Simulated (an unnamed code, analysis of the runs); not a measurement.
## From contact to tunnelling in a linear C chain

Aim: how does the conductance of a linear C chain fall as one bond is opened?

Calculated with the unnamed code; DFT PBEsol, plane waves, PAW; relaxation of a chain's period, in the first sound run; inputs show where later runs differ.

## Step 1: The structure

The cell holds 1 atom: 1 C. Its edges and angles: a = 7.500 Å, b = 7.500 Å, c = 1.414 Å, α = 90.0°, β = 90.0°, γ = 90.0°. Vacuum lies along a and b. The structure's axis is c.

## Step 2: The relaxed wire

Band widths follow the bond lengths, so the chain is relaxed first. The atoms and the third cell vector are free; the box across stays fixed as vacuum. Moments are seeded so that a magnetic state can form if it lies lower. A Fermi-Dirac smearing is set since the result may be a metal. The pressure printed is a third of the stress's trace over the whole box, vacuum included; only the stress along the axis is relaxed.

File input.yaml:

```yaml
crystal:
  lattice:
    - [7.5, 0.0, 0.0]
    - [0.0, 7.5, 0.0]
    - [0.0, 0.0, 1.4136]
  atoms:
    - { symbol: C, position: [0.5, 0.5, 0.0], spin: 0.3 }
magnetization:
  spin_polarized: true
kpoints:
  mp_grid: { grid: [1, 1, 57] }
scf:
  occupations: { method: fermi_dirac, width: 0.05 }
hamiltonian:
  xc: pbesol
relax:
  cell: { fix: [a, b, alpha, beta, gamma] }
  max_steps: 60
```

Launch:

```bash
> dft run input.yaml --threads 4 --pin off --max-ram 8192MiB --backend cpu --events-out ev --progress --plain --runs-dir out
```

Planned after this: bands of the perfect wire; transmission between the leads, stretch of the bond -0.2 Å, k-mesh 1×1×6; transmission between the leads, stretch of the bond 0.3 Å, k-mesh 1×1×6; conductance and thermopower from T(E); the open system, stretch of the bond 0.7 Å, k-mesh 1×1×6; transmission, stretch of the bond 1.2 Å, k-mesh 1×1×6; transmission, stretch of the bond 1.8 Å, k-mesh 1×1×6; the open system, stretch of the bond 2.5 Å, k-mesh 1×1×6; transmission between the leads, stretch of the bond 3.3 Å, k-mesh 1×1×6; transmission between the leads, stretch of the bond 4.2 Å, k-mesh 1×1×5; comparing the runs; fit; the same system on other settings; A varied input. Settings of the main run: stretch of the bond -0.2 Å, cutoff 420 eV, 1×1×6 k-mesh, Fermi-Dirac occupations, smearing width 0.05 eV.

What does the calculation give for the conductance, bond stretched by -0.2 Å; and mean slope of −ln G over the 4 widest gaps?

The conductance falls from 1.87 G₀ to 1.8e-6 G₀ as the bond goes from -0.2 to 4.2 Å of stretch. If the last points tunnel through a flat barrier, the slope of 3.52 per Å, fitted over the 4 widest gaps, answers to an apparent barrier of 11.8 eV; this is no work function, since the chain's confinement and orbital character enter. The other bonds were kept at the relaxed length, so the jump to contact of a real chain is absent.

```
conductance, bond stretched by -0.2 Å      : 1.87 G₀
conductance, bond stretched by 0.3 Å       : 1.70 G₀
conductance, bond stretched by 0.7 Å       : 0.807 G₀
conductance, bond stretched by 1.2 Å       : 0.117 G₀
conductance, bond stretched by 1.8 Å       : 0.00879 G₀
conductance, bond stretched by 2.5 Å       : 6.3e-4 G₀
conductance, bond stretched by 3.3 Å       : 3.9e-5 G₀
conductance, bond stretched by 4.2 Å       : 1.8e-6 G₀
mean slope of −ln G over the 4 widest gaps : 3.52 per Å, one decade in 0.65 Å
```

Transport is coherent and elastic here: the atoms are frozen, so scattering by vibrations plays no part. The lead's cell of one atom keeps the chain straight and evenly spaced; a zigzag or dimerised form may lie lower.

Measured cost of this study's runs, whether or not they are used above (unnamed code, C, cutoff 420 eV), all on 4 threads of AMD EPYC 9R14 (Zen 4), shared host:

| run | level | atoms | k-mesh | runs | wall time |
| --- | --- | --- | --- | --- | --- |
| cell relaxation | PBEsol, spin-polarised | 1 | 1×1×57 | 1 | 9.1 s |
| SCF and transmission | PBEsol | 1 | 1×1×63 | 1 | 2.8 s |
| SCF, transmission and DOS | PBEsol | 16 | 1×1×6 | 7 | 9.7 to 14 s each |
| SCF, transmission and DOS | PBEsol | 16 | 1×1×5 | 1 | 14 s |
| SCF, transmission and DOS (altered settings) | PBEsol | 16 | 1×1×6 | 2 | 78 s to 2.1 min each |

[Logs are printed without paths, hosts, clocks, repeated set-up lines and the standing remarks that a program may print on its own settings, such as how far it seeks lower states.]

[Hosts, paths, dates, database ids (printed as entryN), source tags and the programs' standing remarks are cut or masked in the printed files.]
